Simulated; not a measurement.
# Simulated STM of 1T-ZrSSe, 2 layers, AB, part 2 of 3

What would an STM show on 1T-ZrSSe, 2 layers, AB at several biases?

Plane-wave DFT, r2SCAN-D4, built-in PAW (the session's first sound run).

So far. Step 2 (Relaxing the slab): The gap is 0.96 eV.

## Step 3: Band densities for the images

This step: plane-wave DFT, r2SCAN-D4, built-in PAW; Tersoff-Hamann images.

In the Tersoff-Hamann model the current follows the density of the states between the Fermi level and the bias, at the tip's place. That density is a faint tail, so the mesh is dense, empty bands are added and converged tightly, and narrow windows give the spectrum.

input.yaml reads:

```yaml
crystal:
  lattice:
    - [3.74, 0.0, 0.0]
    - [-1.87, 3.2389350102, 0.0]
    - [0.0, 0.0, 26.6545155593]
  atoms:
    - { symbol: Se, position: [0.6666666667, 0.3333333333, 0.3263378316] }
    - { symbol: Zr, position: [0.0, 0.0, 0.3869682512] }
    - { symbol: S, position: [0.3333333333, 0.6666666667, 0.4387802074] }
    - { symbol: Se, position: [0.0, 0.0, 0.5613566074] }
    - { symbol: Zr, position: [0.3333333333, 0.6666666667, 0.6220067587] }
    - { symbol: S, position: [0.6666666667, 0.3333333333, 0.6738209552] }
kpoints:
  mp_grid: { grid: [18, 18, 1] }
hamiltonian:
  xc: r2scan
  dispersion: d4
scf:
  occupations: { method: fermi_dirac, width: 0.05 }
  convergence: { dr2_threshold: 1.0e-09 }
  n_extra_bands: 13
efield:
  axis: 3
  dipole_correction: true
  ramp_position: 0.97
  ramp_width: 0.06
output:
  band_densities:
    - { e_range: [-0.8, 0] }
    - { e_range: [-2.0, 0] }
    - { e_range: [-3.0, 0] }
    - { e_range: [0, 0.8] }
    - { e_range: [0, 2.0] }
    - { e_range: [0, 3.0] }
    - { e_range: [-3.0, -2.8] }
    - { e_range: [-2.8, -2.6] }
    - { e_range: [-2.6, -2.4] }
    - { e_range: [-2.4, -2.2] }
    - { e_range: [-2.2, -2.0] }
    - { e_range: [-2.0, -1.8] }
    - { e_range: [-1.8, -1.6] }
    - { e_range: [-1.6, -1.4] }
    - { e_range: [-1.4, -1.2] }
    - { e_range: [-1.2, -1.0] }
    - { e_range: [-1.0, -0.8] }
    - { e_range: [-0.8, -0.6] }
    - { e_range: [-0.6, -0.4] }
    - { e_range: [-0.4, -0.2] }
    - { e_range: [-0.2, 0.0] }
    - { e_range: [0.0, 0.2] }
    - { e_range: [0.2, 0.4] }
    - { e_range: [0.4, 0.6] }
    - { e_range: [0.6, 0.8] }
    - { e_range: [0.8, 1.0] }
    - { e_range: [1.0, 1.2] }
    - { e_range: [1.2, 1.4] }
    - { e_range: [1.4, 1.6] }
    - { e_range: [1.6, 1.8] }
    - { e_range: [1.8, 2.0] }
    - { e_range: [2.0, 2.2] }
    - { e_range: [2.2, 2.4] }
    - { e_range: [2.4, 2.6] }
    - { e_range: [2.6, 2.8] }
    - { e_range: [2.8, 3.0] }
  band_residual_tolerance: 0.0001
  dos: { projected: true, e_range: [-5, 4] }
  write_potential: true
  write_density: true
  volumetric_format: npy
```

Command:

```
$ dft run input.yaml --threads 4 --pin off --max-ram 6144MiB --backend cpu --events-out ev --progress --plain --runs-dir out
```

Numbers of over 12 decimals in the logs are rounded to 6 here.

Log:

```text
[...]
Crystal: 6 atoms, lattice volume = 322.883 Å³
Basis set: ecut = 500 eV, 8149 PW (Γ), exchange–correlation on 120×120×800 points (64 copies of the dense FFT grid, shifted against one another)
Bands: 47, of which v1, the nominal top of the filled ones, is band 34 counted from 1 (33 counted from 0)
Symmetry: 6 space group operations
[...]
k-points: 37 of 324 (time reversal used)
[...]
SCF iter   1: F=—  HF=-21168.472901 eV  |F-HF|=—  |Δ(HF+E_count)|=         —  Δρ=5.99e-3  dr2=3.67e-1  dr2_τ=5.67e-2  ethr=1.77e-3  p=-0.004 e·Å  D=-2.02e-3 V/Å  ΔV_dip=0.05 eV  dr2_dipole=2.80e-2  V_vac-E_F(+/−)=5.55/5.50 eV  ⟨swp⟩=6.9  Hψ=7242  notcnv=0  defer=65
[...]
SCF iter  15: F=-21168.481104 eV  HF=-21168.481104 eV  |F-HF|=2.91e-11  |Δ(HF+E_count)|=  7.49e-10  Δρ=1.55e-8  dr2=2.65e-12  dr2_τ=7.86e-14  ethr=1.00e-12  p=0.012 e·Å  D=6.95e-3 V/Å  ΔV_dip=-0.19 eV  dr2_dipole=1.81e-13  V_vac-E_F(+/−)=5.64/5.83 eV  ⟨swp⟩=5.1  Hψ=4786  notcnv=0
SCF 1 converged in 15 iterations: F = -21168.481104 eV  dr2 = 2.65e-12
[...]
SCF converged after 15 iterations
an eigenvalue changed by more than its tolerance at an iteration that met the thresholds in force, so the SCF went on 2 times, its first undamped step at iteration 13: the last check found none over its tolerance
Free energy (F): -21168.481104 eV
[...]
Internal energy: -21168.481101 eV  (E = F + TS)
E sigma→0 (E₀):  -21168.481103 eV
Entropy (-TS):   -0.000003 eV (-0.001 meV/atom)
Fermi energy:    0.542756 eV
Dipole field:    D = 0.006946 V/Å  (p = 0.012393 e·Å, saw-weighted, corrected)
Work function:   Φ+ = 5.6402 eV   Φ− = 5.8253 eV
[...]
--- Band table (eV; the first three rows and the last of 37) ---
  k-point 0: bands = [... 30 lower, -0.0146, -0.0146, 0.1031, 0.1031, 1.5972, 1.5972, 1.6981, 1.6981, ... 9 higher]
  k-point 1: bands = [... 30 lower, -0.2539, -0.1277, -0.1208, -0.0021, 1.6492, 1.7216, 1.7516, 1.8240, ... 9 higher]
  k-point 2: bands = [... 30 lower, -0.7394, -0.3685, -0.3575, -0.2373, 1.6790, 1.7886, 2.0102, 2.1148, ... 9 higher]
  k-point 36: bands = [... 30 lower, -2.0982, -1.8752, -1.7323, -1.6704, 2.3405, 2.4238, 2.9103, 2.9845, ... 9 higher]
--- Band densities, each state counted as filled ---
  window                                       electrons  max residual (eV)  cut levels
  e_range: [-0.8, 0]                            0.246914             8.4e-7           0
  e_range: [-2, 0]                              6.240741             2.5e-6           0
  e_range: [-3, 0]                             11.129630             2.5e-6           0
  e_range: [0, 0.8]                             0.481481             5.9e-6           0
  e_range: [0, 2]                               5.055556             6.7e-6           0
  e_range: [0, 3]                              11.685185             2.5e-5           0
  e_range: [-3, -2.8]                           1.104938             1.0e-6           0
  e_range: [-2.8, -2.6]                         1.469136             1.2e-6           0
  e_range: [-2.6, -2.4]                         0.679012             6.9e-7           0
  e_range: [-2.4, -2.2]                         0.728395             1.1e-6           0
  e_range: [-2.2, -2]                           0.907407             9.6e-7           0
  e_range: [-2, -1.8]                           1.358025             1.6e-6           0
  e_range: [-1.8, -1.6]                         1.500000             2.3e-6           0
  e_range: [-1.6, -1.4]                         1.092593             2.5e-6           0
  e_range: [-1.4, -1.2]                         1.037037             2.5e-6           0
  e_range: [-1.2, -1]                           0.598765             1.6e-6           0
  e_range: [-1, -0.8]                           0.407407             1.1e-6           0
  e_range: [-0.8, -0.6]                         0.185185             7.1e-7           0
  e_range: [-0.6, -0.4]                         0.061728             8.4e-7           0
  e_range: [-0.4, -0.2]                         0.000000                  -           0
  e_range: [-0.2, 0]                            0.000000                  -           0
  e_range: [0, 0.2]                             0.000000                  -           0
  e_range: [0.2, 0.4]                           0.000000                  -           0
  e_range: [0.4, 0.6]                           0.092593             5.9e-6           0
  e_range: [0.6, 0.8]                           0.388889             5.8e-6           0
  e_range: [0.8, 1]                             0.666667             5.8e-6           0
  e_range: [1, 1.2]                             0.876543             6.7e-6           0
  e_range: [1.2, 1.4]                           1.037037             6.2e-6           0
  e_range: [1.4, 1.6]                           0.814815             5.4e-6           0
  e_range: [1.6, 1.8]                           0.604938             6.2e-6           0
  e_range: [1.8, 2]                             0.574074             6.1e-6           0
  e_range: [2, 2.2]                             0.635802             6.0e-6           0
  e_range: [2.2, 2.4]                           1.012346             6.0e-6           0
  e_range: [2.4, 2.6]                           1.308642             2.5e-5           0
  e_range: [2.6, 2.8]                           1.432099             1.8e-5           0
  e_range: [2.8, 3]                             2.240741             2.4e-5           0
```

Elapsed: 3 min, on 4 threads of Arm Neoverse N1, shared host; peak memory 1.7 GiB.

This step gave:

```yaml
dipole_along_the_normal: 0.01239 e·Å
decay_constant_at_minus_0p8_v: 1.322 Å⁻¹
decay_constant_at_minus_2_v: 1.427 Å⁻¹
decay_constant_at_minus_3_v: 1.498 Å⁻¹
decay_constant_at_plus_0p8_v: 1.396 Å⁻¹
decay_constant_at_plus_2_v: 1.224 Å⁻¹
decay_constant_at_plus_3_v: 1.063 Å⁻¹
step_between_the_vacuum_levels: -0.1851 eV
```

Tip height over the top atom over a1 and a2. Constant current at the density 2.030e-06 e/Å^3, sample bias +0.8 V.

Values in Å, 12 rows by 16 columns, each cell a mean:
```
3.44 3.43 3.42 3.42 3.42 3.42 3.42 3.43 3.43 3.42 3.42 3.42 3.42 3.43 3.44 3.44
3.44 3.42 3.39 3.35 3.33 3.31 3.30 3.30 3.31 3.32 3.35 3.38 3.41 3.44 3.45 3.45
3.45 3.40 3.34 3.28 3.22 3.18 3.17 3.19 3.23 3.29 3.35 3.41 3.46 3.48 3.49 3.48
3.47 3.40 3.31 3.23 3.15 3.11 3.12 3.18 3.26 3.35 3.43 3.49 3.53 3.55 3.54 3.52
3.48 3.40 3.30 3.20 3.14 3.13 3.18 3.28 3.38 3.47 3.53 3.58 3.61 3.61 3.59 3.55
3.49 3.40 3.30 3.22 3.19 3.22 3.30 3.40 3.50 3.57 3.62 3.65 3.66 3.65 3.62 3.57
3.49 3.40 3.32 3.27 3.29 3.35 3.44 3.52 3.60 3.65 3.68 3.70 3.70 3.67 3.63 3.57
3.48 3.40 3.35 3.34 3.38 3.45 3.53 3.60 3.66 3.69 3.71 3.72 3.70 3.67 3.62 3.55
3.46 3.41 3.39 3.41 3.46 3.53 3.59 3.64 3.68 3.71 3.71 3.70 3.68 3.64 3.59 3.52
3.45 3.42 3.43 3.46 3.51 3.56 3.61 3.65 3.67 3.68 3.68 3.66 3.63 3.59 3.54 3.49
3.44 3.44 3.45 3.48 3.52 3.55 3.59 3.61 3.62 3.63 3.61 3.59 3.56 3.53 3.49 3.46
3.44 3.44 3.45 3.47 3.49 3.51 3.53 3.54 3.54 3.54 3.53 3.51 3.49 3.47 3.45 3.44
```
Columns: a1 from 0 to 0.967; rows upwards: a2 from 0 to 0.967.

Tip height over the top atom over a1 and a2. Constant current at the density 1.537e-05 e/Å^3, sample bias +2 V.

Ten even steps from '_' (3.30 Å) to '@' (3.68 Å), each cell a mean:
```
----------------============================----------------
------------------------------------------------------------
------------::::::::::::::::::::::::::::::------------------
--------::::::::..................::::::::----------========
==------::::........________........::::------==============
====----::::....______________....::::----======++++++++++==
====----::....______________....::::--====++++++********++++
++====--::....____________....::----==++++****************++
++====--::....__________....::--==++++****##############****
++++==--::....________..::::--==++****####%%%%%%%%%%######**
++++==--::............::----==++**####%%%%%%%%%%%%%%%%####**
++====--::::......::::--==++****##%%%%%%@@@@@@@@@@%%%%####**
++====--::::::::::::--==++****##%%%%@@@@@@@@@@@@@@%%%%####**
++==----::::::::----==++****##%%%%@@@@@@@@@@@@@@@@%%%%##****
++==----::::::----==++****##%%%%@@@@@@@@@@@@@@@@@@%%####**++
====------------==++++**####%%%%@@@@@@@@@@@@@@@@%%%%##****++
==------------====++****##%%%%%%@@@@@@@@@@@@%%%%%%##****++==
------------====++++**####%%%%%%@@@@@@@@%%%%%%####****++++==
------------====++++****####%%%%%%%%%%%%%%######****++++====
----------======++++****##################******++++====----
------------====++++++**********************++++======------
------------======++++++++++******++++++++++======----------
```
Columns: a1 from 0 to 0.967; rows upwards: a2 from 0 to 0.967.

Tip height over the top atom over a1 and a2. Constant current at the density 6.544e-05 e/Å^3, sample bias +3 V.

Ten even steps from '_' (3.34 Å) to '@' (3.67 Å), each cell a mean:
```
........::::::------====================------::::::........
......::::::::::::----------------------::::::::::..........
::::::::::::::::::::::::::::::::::::::::::::::::::::::::::::
::::::::::::............................::::::::::::::::::::
----::::::..........__________........::::::----------------
------::::......______________......::::------==============
====--::::....________________..::::----====++++++++++++++==
====----::....______________..::::--====++++************++++
++==----::....__________....::--====++******##########****++
++====--::....________..::::--==++++**######%%%%%%######****
++====--::....____....::----==++****##%%%%%%%%%%%%%%%%####**
++==----::..........::--====++**####%%%%@@@@@@@@@@%%%%####**
++==--::::......::::--==++++**##%%%%@@@@@@@@@@@@@@%%%%####**
++==--::::....::::--====++**##%%%%@@@@@@@@@@@@@@@@%%%%##**++
==----::::::::::--====++**##%%%%@@@@@@@@@@@@@@@@%%%%####**++
==--::::::::::----==++****##%%%%@@@@@@@@@@@@@@@@%%####**++==
--::::::::::::--====++**####%%%%@@@@@@@@@@@@%%%%####**++====
::::::::::::----==++++**####%%%%%%@@@@@@%%%%%%####**++====--
::::....::::----==++++**####%%%%%%%%%%%%%%####****++====--::
........::::----==++++****################****++++==----::::
........::::----====++++******************++++====--::::::..
........::::------====++++++++++++++++++======----::::......
```
Columns: a1 from 0 to 0.967; rows upwards: a2 from 0 to 0.967.

Tip height over the top atom over a1 and a2. Constant current at the density 1.088e-05 e/Å^3, sample bias -2 V.

Ten even steps from '0' (3.30 Å) to '9' (3.68 Å), each cell a mean:
```
111222333444445544444333222111
112222233333344333333222221111
222222222222222222222222222222
222222221111111112222222233333
333222111110011111222333333333
433322110000000112233344444444
443322100000001122344555555555
544322100000011233455666666665
554322100000122345566777777766
554322100011234456677888887776
654322111112345567788888888776
654322111223456678899999988876
544322112234566788999999998776
543322223345667889999999988776
443222233456678899999999988765
433222234456778899999999887665
332222334566788999999998876654
322222344566788899998887765543
221222344566778888888777655433
111122344566777777777666544322
111122344556666777666554433221
111122334455566666555443322211
```
Columns: a1 from 0 to 0.967; rows upwards: a2 from 0 to 0.967.

Density over a1 and a2. Constant height 3.5 Å over the top atom, sample bias -0.8 V.

Ten even steps from '0' (4.29 × 1e-8 e/Å³) to '9' (5.33 × 1e-8 e/Å³), each cell a mean:
```
000012234567788887765432110000
000111234456777766543221100000
111111223445565554332211111111
222222223344444433222222222332
333222223333333332222333444444
544333333333333333334455666665
665544333222333344556677777777
776554433223334556778888888888
887654433333455678899999999999
987654333334567889999999999999
987654333345678999998888889999
987543323356789999887767789999
876533223457899998766566789999
865432223567899987655556789999
654222234578999876554556789998
542211235678998876555667899987
421111245789998876666788999875
211112346789998887778899988654
110012356789999988889999876542
000012356788999999999988764321
000012345678999999998876543210
000012345678899999887654321100
```
Columns: a1 from 0 to 0.967; rows upwards: a2 from 0 to 0.967.

Table of local density of states 4 A over the top atom by energy, zero at the Fermi level of the run, which the smearing sets inside the gap; values in e/(Å³ eV):

| energy (eV) | mean over the cell | over S (atom 6) | over Zr (atom 5) |
| --- | --- | --- | --- |
| -2.90 | 1.0e-6 | 1.8e-6 | 8.2e-7 |
| -2.70 | 2.3e-6 | 5.6e-6 | 9.0e-7 |
| -2.50 | 1.6e-7 | 4.0e-7 | 6.5e-8 |
| -2.30 | 1.6e-7 | 2.6e-7 | 1.6e-7 |
| -2.10 | 5.2e-7 | 1.2e-6 | 1.2e-7 |
| -1.90 | 1.4e-6 | 2.5e-6 | 7.0e-7 |
| -1.70 | 1.3e-6 | 2.3e-6 | 7.6e-7 |
| -1.50 | 9.9e-7 | 2.2e-6 | 3.4e-7 |
| -1.30 | 4.5e-6 | 6.6e-6 | 3.5e-6 |
| -1.10 | 1.9e-6 | 2.6e-6 | 1.6e-6 |
| -0.90 | 2.8e-6 | 3.7e-6 | 2.4e-6 |
| -0.70 | 6.5e-8 | 6.5e-8 | 6.4e-8 |
| -0.50 | 3.0e-10 | -3.4e-19 | -5.4e-20 |
| -0.30 | 0 | 0 | 0 |
| -0.10 | 0 | 0 | 0 |
| 0.10 | 0 | 0 | 0 |
| 0.30 | 0 | 0 | 0 |
| 0.50 | 4.9e-7 | 9.2e-7 | 1.2e-7 |
| 0.70 | 2.0e-6 | 3.4e-6 | 8.4e-7 |
| 0.90 | 3.2e-6 | 5.0e-6 | 1.7e-6 |
| 1.10 | 3.3e-6 | 4.8e-6 | 2.2e-6 |
| 1.30 | 2.7e-6 | 4.2e-6 | 1.7e-6 |
| 1.50 | 2.0e-6 | 2.8e-6 | 1.5e-6 |
| 1.70 | 3.1e-6 | 3.7e-6 | 2.9e-6 |
| 1.90 | 5.6e-6 | 7.0e-6 | 4.8e-6 |
| 2.10 | 2.0e-5 | 2.5e-5 | 1.8e-5 |
| 2.30 | 1.9e-5 | 2.4e-5 | 1.6e-5 |
| 2.50 | 1.8e-5 | 2.3e-5 | 1.6e-5 |
| 2.70 | 1.9e-5 | 2.7e-5 | 1.5e-5 |
| 2.90 | 1.3e-5 | 1.8e-5 | 1.1e-5 |

States from -0.8 to 0 eV. Table of planar mean of the window's density by height over the top atom:

| height over the top atom (Å) | planar mean of the window's density (e/Å³) |
| --- | --- |
| 1.50 | 3.2e-5 |
| 1.75 | 1.2e-5 |
| 2.00 | 4.9e-6 |
| 2.25 | 2.0e-6 |
| 2.50 | 8.8e-7 |
| 2.75 | 4.0e-7 |
| 3.00 | 1.9e-7 |
| 3.25 | 9.6e-8 |
| 3.50 | 4.9e-8 |
| 3.75 | 2.5e-8 |
| 4.00 | 1.3e-8 |
| 4.25 | 6.7e-9 |
| 4.50 | 3.5e-9 |
| 4.75 | 1.8e-9 |
| 5.00 | 9.6e-10 |
| 5.25 | 5.0e-10 |
| 5.50 | 2.6e-10 |
| 5.75 | 1.4e-10 |
| 6.00 | 7.2e-11 |
| 6.25 | 3.7e-11 |
| 6.50 | 2.0e-11 |
| 6.75 | 1.0e-11 |
| 7.00 | 5.3e-12 |

Projected DOS per atom over height of the atomic layer and energy from the Fermi level. Layers: Se Zr S Se Zr S from below.

Ten even steps from '_' (0.00 states/eV) to '@' (3.56 states/eV), each cell a mean:
```
________..__
____________
__@@____##__
__##____##__
__--____==__
__--____--__
__++____++__
__::____--__
____________
____________
____________
..__________
--__..::__..
++..::==__::
==..::++..::
::....--____
--::----..--
::==**::--**
::::--::::==
--::====::==
..::--..::--
__..........
```
Columns: height of the atomic layer (Å) from 8.70 to 18.0 (not evenly spaced); rows upwards: energy from the Fermi level (eV) from -4.97 to 3.92.

Band density in the ca plane at fractional y = 0.000, with atoms of Zr and Se within 0.2 Å of it.

Ten even steps from '0' (-1.07 × 1e-2 Å⁻³) to '9' (1.02 × 1e-2 Å⁻³), each cell a mean:
```
55555555555555555555555566555555555654665555
55555555555555555555566666555555555689975555
55555555555555555556776655555555555678765555
55555555555555555567876555566655555556655555
55555555555555555568986555567655555555555555
55555555555555555568886555566655555555555555
55555555555555555567776555566555555567665555
55555555555555555556666655555555555689865555
55555555555555555555555666555555555688865555
55555555555555555555555555555555555530555555
```
Columns run along c (16.0 Å, from fractional 0.06 to 0.66 of the cell), rows up along a (3.7 Å). Atoms in or near the plane, at fractional coordinates: Zr at (0.39, 0.00), Se at (0.56, 0.00).

Band density in the ca plane at fractional y = 0.000, with atoms of Zr and Se within 0.2 Å of it.

Values in Å⁻³, 6 rows by 16 columns, each cell a mean:
```
0.00 0.00 0.00 0.00 0.00 0.01 0.03 0.06 0.02 0.00 0.03 0.18 0.12 0.07 0.01 0.00
0.00 0.00 0.00 0.00 0.01 0.05 0.06 0.02 0.02 0.02 0.01 0.08 0.12 0.04 0.02 0.02
0.00 0.00 0.00 0.00 0.02 0.09 0.08 0.02 0.04 0.03 0.01 0.01 0.03 0.02 0.03 0.04
0.00 0.00 0.00 0.00 0.02 0.08 0.08 0.02 0.04 0.03 0.01 0.02 0.05 0.02 0.03 0.03
0.00 0.00 0.00 0.00 0.01 0.03 0.05 0.03 0.02 0.01 0.02 0.12 0.15 0.05 0.01 0.01
0.00 0.00 0.00 0.00 0.00 0.01 0.02 0.07 0.02 0.00 0.03 0.17 0.03 0.07 0.00 0.00
```
Columns run along c (16.0 Å, from fractional 0.11 to 0.71 of the cell), rows up along a (3.7 Å). Atoms in or near the plane, at fractional coordinates: Zr at (0.39, 0.00), Se at (0.56, 0.00).

(Continued in part 3 of 3.)

[Logs are printed without paths, hosts, clocks, repeated set-up lines and the standing remarks that a program may print on its own settings, such as how far it seeks lower states.]

[Hosts, paths, dates, database ids (printed as entryN), source tags and the programs' standing remarks are cut or masked in the printed files.]
